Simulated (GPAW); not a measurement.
## 2H-TaOSe monolayer: simulated STM images

Aim: Tersoff-Hamann images of 2H-TaOSe monolayer at several biases.

Program: GPAW 26.7.0. Level of theory: GPAW, PAW setups; layer in a repeated cell with vacuum, relaxation of atoms and in-plane cell, in the first sound run; inputs show where later runs differ. Results are calculated unless marked as measured.

## (1) Set-up

The cell holds 3 atoms: 1 Se, 1 Ta and 1 O. Its edges and angles: a = 3.247 Å, b = 3.247 Å, c = 19.182 Å, α = 90.0°, β = 90.0°, γ = 120.0°. Vacuum lies along c.

## (2) Relaxation

The atoms are relaxed first, since the surface dipole, and with it the work function, follows the positions of the outer layers.

Input file run.py:

```python
import json
import numpy as np
from ase import Atoms
from ase.filters import FrechetCellFilter
from ase.optimize import BFGS
from gpaw import GPAW, PW

slab = Atoms(
    ['Se', 'Ta', 'O'],
    positions=[
        [-0.00000, 1.87469, 8.00000],
        [0.00000, 0.00000, 10.01197],
        [-0.00000, 1.87469, 11.18229]],
    cell=[[3.24706, 0.0, 0.0], [-1.62353, 2.81204, 0.0], [0.0, 0.0, 19.1823]],
    pbc=[True, True, True])

slab.calc = GPAW(mode=PW(600), xc='PBE', kpts={'size': (12, 12, 1), 'gamma': True},
                 occupations={'name': 'fermi-dirac', 'width': 0.05}, nbands='160%',
                 convergence={'density': 1e-05}, maxiter=200,
                 symmetry={'tolerance': 1e-3}, txt='slab.txt')
result = {}
# The in-plane cell is free; stress needs a cell that repeats along all three vectors
path = []
opt = BFGS(FrechetCellFilter(slab, mask=[1, 1, 0, 0, 0, 1]), maxstep=0.2)
opt.attach(lambda: path.append((slab.get_potential_energy(), slab.positions.tolist(), slab.get_forces().tolist())))
result['relaxed'] = bool(opt.run(fmax=0.02, steps=45))
result['path'] = path
result['cell'] = slab.cell.tolist()
print('in-plane lattice', slab.cell.cellpar().round(4)[[0, 1, 5]])
energy = slab.get_potential_energy()
fermi = slab.calc.get_fermi_level()
v = slab.calc.get_electrostatic_potential().mean((0, 1)) - fermi
n = slab.calc.get_pseudo_density().mean((0, 1))
L = slab.cell[2, 2]
z = np.arange(len(v)) * L / len(v)
low, high = slab.positions[:, 2].min(), slab.positions[:, 2].max()
below, above = np.interp([low - 5.8, high + 5.8], z, v)
slopes = [np.interp(x, z, np.gradient(v, z)) for x in (low - 5.8, high + 5.8)]
eps = np.array([[slab.calc.get_eigenvalues(k, s) for k in range(len(slab.calc.get_ibz_k_points()))]
                for s in range(slab.calc.get_number_of_spins())]) - fermi
top, bottom = eps[eps < 0].max(), eps[eps > 0].min()
dipole = slab.get_dipole_moment()[2]
print(f'energy {energy:.4f} eV, Fermi level {fermi:.4f} eV, dipole {dipole:.5f} e A')
print(f'potential 5.8 A off the faces, from the Fermi level: lower {below:.4f} eV, upper {above:.4f} eV')
print(f'slope of the potential there: lower {slopes[0]:.5f}, upper {slopes[1]:.5f} eV/A')
print(f'nearest levels on the mesh: {top:.4f} and {bottom:.4f} eV')
print('magnetic moment', round(slab.get_magnetic_moment(), 3))
result.update(energy=energy, fermi=fermi, dipole=dipole, below=below, above=above, slopes=slopes, edges=[top, bottom],
              z=z.tolist(), v=v.tolist(), n=n.tolist(), positions=slab.positions.tolist(),
              forces=slab.get_forces(apply_constraint=False).tolist(), moments=slab.get_magnetic_moments().tolist())
json.dump(result, open('result.json', 'w'))
```

Started as:

```bash
OMP_NUM_THREADS=1 OPENBLAS_NUM_THREADS=1 python run.py
```

Output:

```text
Step          Energy          fmax
BFGS:    0      -22.325688        2.698197
BFGS:    1      -22.537044        2.276203
BFGS:    2      -22.772344        1.010026
BFGS:    3      -22.836372        0.348418
BFGS:    4      -22.840424        0.213957
BFGS:    5      -22.845686        0.200531
BFGS:    6      -22.851744        0.107420
BFGS:    7      -22.854764        0.047604
BFGS:    8      -22.855456        0.009884
in-plane lattice [  3.1997   3.1997 120.    ]
energy -22.8370 eV, Fermi level -1.4088 eV, dipole -0.02776 e A
potential 5.8 A off the faces, from the Fermi level: lower 5.2576 eV, upper 5.3974 eV
slope of the potential there: lower -0.02975, upper -0.02929 eV/A
nearest levels on the mesh: -0.0098 and 0.0028 eV
magnetic moment 0.0
```

The job ended after 2 min (1 thread of AMD EPYC 9R45 (Zen 5), shared host; peak memory 0.4 GiB).

This step gave:

| Property | Result |
| --- | --- |
| dipole along the normal | -0.02776 e·Å |
| levels nearest the Fermi level on the mesh | -0.009841, 0.002841 eV from the Fermi level |

Table of electrostatic potential energy of an electron (without an applied field's), less the Fermi level, planar mean by z:

z (Å), electrostatic potential energy of an electron (without an applied field's), less the Fermi level, planar mean (eV) and a bar from the least value:
```
      0.0        5.3 ##############################
      0.5        5.3 ##############################
      1.0        5.3 ##############################
      1.5        5.3 ##############################
      2.0        5.3 ##############################
      2.5        5.3 ##############################
      3.0        5.2 ##############################
      3.5        5.2 ##############################
      4.0        5.2 ##############################
      4.5        5.2 ##############################
      5.0        5.2 ##############################
      5.5        5.1 ##############################
      6.0        5.1 ##############################
      6.5        4.8 #############################
      7.0        3.5 ############################
      7.5       -2.2 ######################
      8.0      -18.5 #####
      8.5      -14.0 #########
      9.0       -4.5 ####################
      9.5      -12.7 ###########
     10.0      -23.0 
     10.5      -13.8 ##########
     11.0      -11.8 ############
     11.5        0.8 #########################
     12.0        4.8 #############################
     12.5        5.4 ##############################
     13.0        5.5 ##############################
     13.5        5.5 ##############################
     14.0        5.5 ##############################
     14.5        5.5 ##############################
     15.0        5.5 ##############################
     15.5        5.4 ##############################
     16.0        5.4 ##############################
     16.5        5.4 ##############################
     17.0        5.4 ##############################
     17.5        5.4 ##############################
     18.0        5.4 ##############################
     18.5        5.3 ##############################
     19.0        5.3 ##############################
```

Table of pseudo valence density, planar mean by z:

```tsv
z (Å)	pseudo valence density, planar mean (e/Å³)
0.00	0
0.51	0
1.03	0
1.54	0
2.06	0
2.57	0
3.08	0
3.60	2.7e-6
4.11	1.1e-5
4.62	5.7e-5
5.14	2.7e-4
5.65	0.00134
6.17	0.00656
6.68	0.0322
7.19	0.143
7.71	0.396
8.22	0.233
8.73	0.471
9.25	0.430
9.76	1.07
10.28	1.07
10.79	0.849
11.30	0.615
11.82	0.110
12.33	0.0161
12.85	0.00257
13.36	4.3e-4
13.87	7.6e-5
14.39	1.3e-5
14.90	3.0e-6
15.41	0
15.93	0
16.44	0
16.96	0
17.47	0
17.98	0
18.50	0
19.01	0
```

The relaxation lowered the energy of the cell by 0.533 eV (energies extrapolated to zero smearing; the optimiser's log prints free energies). The largest force left on a free atom is 0.0099 eV/Å.

## (3) The slab's potential

With the geometry fixed, the planar mean of the potential gives the vacuum level on each side.

This step: GPAW, PAW setups; slab in vacuum (GPAW 26.7.0).

The cell differs from the one that the last finished run ended in (c 19.182 → 18.845 Å).

Input file run.py:

```python
import json
import numpy as np
from ase import Atoms
from ase.dft.stm import STM
from gpaw import GPAW, PW

slab = Atoms(
    ['Se', 'Ta', 'O'],
    positions=[
        [0.00000, 1.84736, 8.00000],
        [-0.00000, -0.00000, 9.81421],
        [0.00000, 1.84736, 10.84518]],
    cell=[[3.19973, -0.0, 0.0], [-1.59987, 2.77105, 0.0], [0.0, 0.0, 18.8452]],
    pbc=[True, True, False])

slab.calc = GPAW(mode=PW(500), xc='PBE', kpts={'size': (12, 12, 1), 'gamma': True},
                 occupations={'name': 'fermi-dirac', 'width': 0.05}, nbands='160%',
                 convergence={'density': 1e-05}, maxiter=200,
                 poissonsolver={'dipolelayer': 'xy'},
                 symmetry={'tolerance': 1e-3}, txt='slab.txt')
result = {}
energy = slab.get_potential_energy()
fermi = slab.calc.get_fermi_level()
v = slab.calc.get_electrostatic_potential().mean((0, 1)) - fermi
n = slab.calc.get_pseudo_density().mean((0, 1))
L = slab.cell[2, 2]
z = np.arange(len(v)) * L / len(v)
low, high = slab.positions[:, 2].min(), slab.positions[:, 2].max()
below, above = np.interp([low - 5.8, high + 5.8], z, v)
slopes = [np.interp(x, z, np.gradient(v, z)) for x in (low - 5.8, high + 5.8)]
eps = np.array([[slab.calc.get_eigenvalues(k, s) for k in range(len(slab.calc.get_ibz_k_points()))]
                for s in range(slab.calc.get_number_of_spins())]) - fermi
top, bottom = eps[eps < 0].max(), eps[eps > 0].min()
dipole = slab.get_dipole_moment()[2]
print(f'energy {energy:.4f} eV, Fermi level {fermi:.4f} eV, dipole {dipole:.5f} e A')
print(f'potential 5.8 A off the faces, from the Fermi level: lower {below:.4f} eV, upper {above:.4f} eV')
print(f'slope of the potential there: lower {slopes[0]:.5f}, upper {slopes[1]:.5f} eV/A')
print(f'nearest levels on the mesh: {top:.4f} and {bottom:.4f} eV')
print('magnetic moment', round(slab.get_magnetic_moment(), 3))
result.update(energy=energy, fermi=fermi, dipole=dipole, below=below, above=above, slopes=slopes, edges=[top, bottom],
              z=z.tolist(), v=v.tolist(), n=n.tolist(), positions=slab.positions.tolist(),
              forces=slab.get_forces(apply_constraint=False).tolist(), moments=slab.get_magnetic_moments().tolist())

# Images need the states of the whole zone, up to time reversal
slab.calc = slab.calc.fixed_density(symmetry={'point_group': False}, txt='states.txt', nbands='220%',
                                    convergence={'bands': 'CBM+0.8'})
stm = STM(slab)
result['stm'] = []
for bias in [-0.5, 0.5]:
    height = high + 4.0
    current = stm.get_averaged_current(bias, height)
    x, y, h = stm.scan(bias, current)
    i, f = divmod(height / L * stm.ldos.shape[2], 1)
    I = abs((1 - f) * stm.ldos[:, :, int(i)] + f * stm.ldos[:, :, int(i) + 1])
    print(f'bias {bias} V: mean current at 4.0 A {current:.4e}, corrugation {np.ptp(h):.4f} A')
    result['stm'].append(dict(bias=bias, current=current, h=(h - high).tolist(), I=I.tolist()))
json.dump(result, open('result.json', 'w'))
```

Output:

```text
energy -22.4908 eV, Fermi level -1.3418 eV, dipole -0.02094 e A
potential 5.8 A off the faces, from the Fermi level: lower 5.1202 eV, upper 5.5469 eV
slope of the potential there: lower -0.00004, upper 0.00006 eV/A
nearest levels on the mesh: -0.0101 and 0.0021 eV
magnetic moment 0.0
bias -0.5 V: mean current at 4.0 A 1.4694e-07, corrugation 0.3161 A
bias 0.5 V: mean current at 4.0 A 5.5176e-08, corrugation 0.3314 A
```

Elapsed: 58 s, on 1 thread; peak memory 0.47 GiB.

This step gave:

- dipole along the normal: -0.02094 e·Å
- levels nearest the Fermi level on the mesh: -0.01008, 0.002064 eV from the Fermi level
- upper work function: 5.547 eV
- lower work function: 5.120 eV
- corrugation -0.5: 0.3161 Å
- corrugation 0.5: 0.3314 Å

Electrostatic potential energy of an electron (without an applied field's), less the Fermi level, planar mean against z:

```tsv
z (Å)	electrostatic potential energy of an electron (without an applied field's), less the Fermi level, planar mean (eV)
0.0	5.33
0.5	5.12
1.0	5.12
1.5	5.12
2.0	5.12
2.5	5.12
3.0	5.12
3.5	5.12
4.0	5.12
4.5	5.12
5.0	5.11
5.5	5.09
6.0	4.99
6.5	4.50
7.0	2.27
7.5	-6.81
8.0	-21.8
8.5	-8.53
9.0	-5.67
9.5	-17.9
10.0	-21.3
10.5	-11.5
11.0	-7.94
11.5	3.07
12.0	5.14
12.5	5.48
13.0	5.53
13.5	5.54
14.0	5.55
14.5	5.55
15.0	5.55
15.5	5.55
16.0	5.55
16.5	5.55
17.0	5.55
17.5	5.55
18.0	5.55
18.5	5.52
```

The pseudo valence density, planar mean oscillates, so the rows of the table below give means over windows of 1 Å about each position, cut where the curve ends. Its maxima inside the range that stand out by 2 % of the span (Å: e/Å³): 7.7: 0.391, 8.5: 0.485, 9.8: 1.33, 10.8: 0.898. Its minima: 8.1: 0.252, 8.8: 0.407, 10.4: 0.796.

Pseudo valence density, planar mean against z; means over each step:

z (Å), pseudo valence density, planar mean (e/Å³) and a bar:
```
        4       0.00 
        5       0.00 
        6       0.01 
        7       0.17 #####
        8       0.36 ##########
        9       0.52 ###############
       10       1.06 ##############################
       11       0.65 ###################
       12       0.05 #
       13       0.00 
       14       0.00
```

Tip height over the top atom over a1 and a2. Sample bias -0.5 V, constant current at the mean current 4.0 Å over the top atom.

Ten even steps from '_' (3.88 Å) to '@' (4.20 Å):
```
==--__::--::..::++++::..::--::__--==
==__::::......--++--......::::__====
::::::______........______::::::----
::--..__@@..........@@__..--::..::..
--::..__............__..::----::::--
::..........--..........::++======++
__::--............--::__%%##****##%%
::++++..........++++::@@%%##**##%%@@
++++--........--++++..::**####**::..
::::..__@@__..::::....--++**++--....
__....____....__@@::--========--::@@
::::..__..::::%%%%**++======++**%%%%
----::::----++######**====**######++
::::::::::--==****##++==++##****==--
::____::..::==**##**----**##**==::..
==--==--::::==##%%::..::%%##==::::--
======--..--++%%@@....@@%%++--..--==
--====::::--::__::++::__::--::::====
```
Columns: a1 from 0 to 0.944; rows upwards: a2 from 0 to 0.944.

Local density of states summed over the bias window over a1 and a2. Sample bias -0.5 V, constant height 4.0 Å over the top atom.

Values in units of 1e-7 arbitrary, 12 rows by 16 columns, each cell a mean:
```
1.5 1.4 1.4 1.4 1.3 1.2 1.3 1.7 1.6 1.3 1.2 1.3 1.4 1.3 1.5 1.6
1.4 1.4 1.3 1.2 1.1 1.2 1.3 1.4 1.2 1.1 1.1 1.3 1.4 1.3 1.4 1.5
1.3 1.3 1.2 1.1 1.1 1.1 1.1 1.0 1.2 1.1 1.2 1.3 1.4 1.3 1.3 1.3
1.4 1.2 1.2 1.1 1.1 1.3 1.2 1.0 1.2 1.2 1.3 1.5 1.6 1.6 1.6 1.6
1.4 1.5 1.4 1.1 1.1 1.1 1.1 1.4 1.5 1.4 1.5 1.9 2.3 2.3 2.1 1.6
1.5 1.7 1.4 1.2 1.1 1.1 1.3 1.7 1.6 1.4 1.6 2.1 2.4 2.2 1.7 1.4
1.4 1.3 1.2 1.1 1.1 1.2 1.3 1.4 1.3 1.3 1.5 1.9 1.8 1.5 1.3 1.3
1.4 1.3 1.2 1.2 1.2 1.3 1.5 1.7 1.7 1.7 1.6 1.6 1.7 1.7 1.7 1.6
1.4 1.4 1.4 1.4 1.4 1.6 2.0 2.4 2.3 1.9 1.7 1.9 2.3 2.4 2.0 1.6
1.3 1.3 1.3 1.3 1.3 1.6 2.1 2.4 2.0 1.5 1.6 2.1 2.4 2.1 1.5 1.3
1.5 1.5 1.5 1.4 1.3 1.6 1.9 1.7 1.4 1.3 1.5 1.8 1.8 1.4 1.3 1.5
1.5 1.5 1.5 1.3 1.4 1.5 1.4 1.4 1.4 1.4 1.4 1.5 1.4 1.3 1.4 1.6
```
Columns: a1 from 0 to 0.944; rows upwards: a2 from 0 to 0.944.

Tip height over the top atom over a1 and a2. Sample bias 0.5 V, constant current at the mean current 4.0 Å over the top atom.

Values in Å, 12 rows by 16 columns, each cell a mean:
```
3.99 3.95 3.98 3.97 3.97 4.05 4.09 3.94 3.94 4.09 4.05 3.96 3.98 3.99 3.95 4.00
4.01 3.99 3.96 4.08 4.10 3.99 3.95 3.95 3.95 4.10 4.10 3.99 3.95 4.01 4.02 4.02
4.02 3.97 4.01 4.15 4.02 3.94 3.95 3.94 3.97 4.17 4.06 3.96 4.01 4.03 4.02 4.03
3.98 4.07 3.97 3.98 3.94 3.93 3.94 3.94 3.95 4.04 4.05 3.96 3.98 4.00 3.99 3.96
4.15 4.05 3.94 3.95 3.94 3.94 3.95 3.95 3.96 4.14 4.03 3.98 4.07 4.08 4.03 3.92
4.13 3.92 3.94 3.94 3.94 3.94 3.94 3.93 4.08 4.05 3.97 4.04 4.08 4.06 3.98 4.00
4.16 4.11 4.03 4.18 4.14 4.04 4.13 4.09 4.01 3.97 3.99 4.02 4.01 3.98 3.96 4.00
4.03 4.03 4.01 4.10 4.00 4.01 3.99 3.96 4.00 4.00 4.00 4.02 4.00 4.00 3.97 3.91
4.00 3.97 3.91 3.96 3.99 3.97 4.03 4.09 4.07 4.02 4.00 4.03 4.07 4.09 4.03 3.96
4.03 3.99 4.00 4.04 4.02 4.00 4.06 4.09 4.03 3.99 3.99 4.05 4.09 4.05 4.00 4.03
3.98 3.96 4.00 4.04 4.02 3.98 3.98 3.96 3.99 3.98 3.95 3.97 4.00 4.00 4.03 4.03
4.03 4.00 4.00 4.04 4.02 3.96 4.05 4.08 4.12 4.11 4.04 3.95 4.00 4.04 4.01 4.00
```
Columns: a1 from 0 to 0.944; rows upwards: a2 from 0 to 0.944.

Local density of states summed over the bias window over a1 and a2. Sample bias 0.5 V, constant height 4.0 Å over the top atom.

Values in units of 1e-8 arbitrary, 12 rows by 16 columns, each cell a mean:
```
5.4 4.9 5.3 5.3 5.4 5.6 5.3 4.8 4.8 5.4 5.6 5.2 5.4 5.4 4.8 5.5
5.7 5.5 4.8 4.4 4.9 4.9 4.9 5.0 4.6 4.9 4.6 4.5 5.3 5.7 5.9 6.0
5.9 5.3 4.9 4.7 4.7 4.6 4.8 4.5 4.8 4.8 4.9 5.2 5.7 6.0 6.1 6.2
5.4 5.6 5.0 4.7 4.5 3.9 4.2 4.5 4.7 5.2 5.6 5.3 5.3 5.6 5.4 5.3
5.7 5.1 4.9 5.0 4.6 4.4 5.0 5.1 4.8 5.6 5.4 5.7 7.6 8.0 6.1 5.1
5.3 4.7 4.7 4.7 4.7 4.6 4.8 4.8 5.1 5.5 5.4 6.8 8.6 7.4 5.5 5.4
5.7 5.5 5.1 4.7 4.9 5.3 5.5 5.5 5.4 5.2 5.4 6.0 5.9 5.3 5.2 5.5
5.5 5.5 4.8 4.5 5.2 5.5 5.3 5.2 5.7 5.6 5.6 5.8 5.6 5.6 5.3 5.1
5.7 5.4 5.0 5.3 5.5 5.3 6.2 8.3 8.2 6.2 5.6 6.4 8.2 8.2 6.1 5.3
6.0 5.4 5.5 6.2 5.8 5.6 7.3 8.5 6.6 5.3 5.4 6.8 8.3 7.2 5.6 6.1
5.3 5.0 5.6 6.4 5.9 5.3 5.5 5.3 5.3 5.3 5.2 5.3 5.5 5.6 6.3 6.1
6.4 5.6 5.5 6.2 5.9 5.3 5.4 5.5 5.4 5.6 5.5 5.3 5.7 6.1 5.7 5.6
```
Columns: a1 from 0 to 0.944; rows upwards: a2 from 0 to 0.944.

The potential is flat to 5.6e-5 eV/Å where it is read, so the vacuum is wide enough.

## (4) A changed run

One more run, with changed settings.

Edit run.py of step 3 so:

```diff
@@ -3,3 +3,2 @@
 from ase import Atoms
-from ase.dft.stm import STM
 from gpaw import GPAW, PW
@@ -17,3 +16,3 @@
                  occupations={'name': 'fermi-dirac', 'width': 0.05}, nbands='160%',
-                 convergence={'density': 1e-05}, maxiter=200,
+                 convergence={'density': 1e-05}, maxiter=3,
                  poissonsolver={'dipolelayer': 'xy'},
@@ -42,16 +41,2 @@
               forces=slab.get_forces(apply_constraint=False).tolist(), moments=slab.get_magnetic_moments().tolist())
-
-# Images need the states of the whole zone, up to time reversal
-slab.calc = slab.calc.fixed_density(symmetry={'point_group': False}, txt='states.txt', nbands='220%',
-                                    convergence={'bands': 'CBM+0.8'})
-stm = STM(slab)
-result['stm'] = []
-for bias in [-0.5, 0.5]:
-    height = high + 4.0
-    current = stm.get_averaged_current(bias, height)
-    x, y, h = stm.scan(bias, current)
-    i, f = divmod(height / L * stm.ldos.shape[2], 1)
-    I = abs((1 - f) * stm.ldos[:, :, int(i)] + f * stm.ldos[:, :, int(i) + 1])
-    print(f'bias {bias} V: mean current at 4.0 A {current:.4e}, corrugation {np.ptp(h):.4f} A')
-    result['stm'].append(dict(bias=bias, current=current, h=(h - high).tolist(), I=I.tolist()))
 json.dump(result, open('result.json', 'w'))
```

Output:

```text
gpaw.KohnShamConvergenceError
```

The job ended after 4.6 s (1 thread; peak memory 0.22 GiB).

No converged result was reached; the numbers in the log don't describe the system.

The fault put into the input: too few SCF iterations (maxiter = 3).

## (5) What came out

```
work function, upper and lower face : 5.547 and 5.120 eV
dipole along the normal             : -0.0209 e Å
corrugation at -0.5 V               : 0.316 Å as printed, 0.18 Å or less without short-wave noise
corrugation at 0.5 V                : 0.331 Å as printed, 0.074 Å or less without short-wave noise
```

In words: At -0.5 V and 0.5 V GPAW's map carries short-wave noise, which can't be real at this height: without waves under 1.5 Å it spans 0.18 Å against 0.32 Å printed and 0.074 Å against 0.33 Å printed. The reading below uses the filtered value, which may still be too high. The corrugation at constant current is largest at -0.5 V, where the tip height varies by 0.18 Å over the cell. Negative sample bias images filled states, positive bias empty ones. The two faces differ by 0.43 eV, the step that the slab's dipole makes (e p/(ε0 A) gives 0.43 eV), so the dipole layer is needed. The images are of Tersoff-Hamann type: an s-wave tip, no tip-sample forces, heights closer than in a microscope. The relaxation of atoms and cell ran in a fully periodic cell without the dipole layer, so the atoms of this polar layer felt a small spurious field. The cell holds an odd number of electrons, so without spin polarisation it must come out metallic and without a moment, whatever its true state. The layer's cell and atoms come from the relaxation; spin-orbit coupling and temperature are left out.

[Logs are printed without paths, hosts, clocks, repeated set-up lines and the standing remarks that a program may print on its own settings, such as how far it seeks lower states.]

[Hosts, paths, dates, database ids (printed as entryN), source tags and the programs' standing remarks are cut or masked in the printed files.]
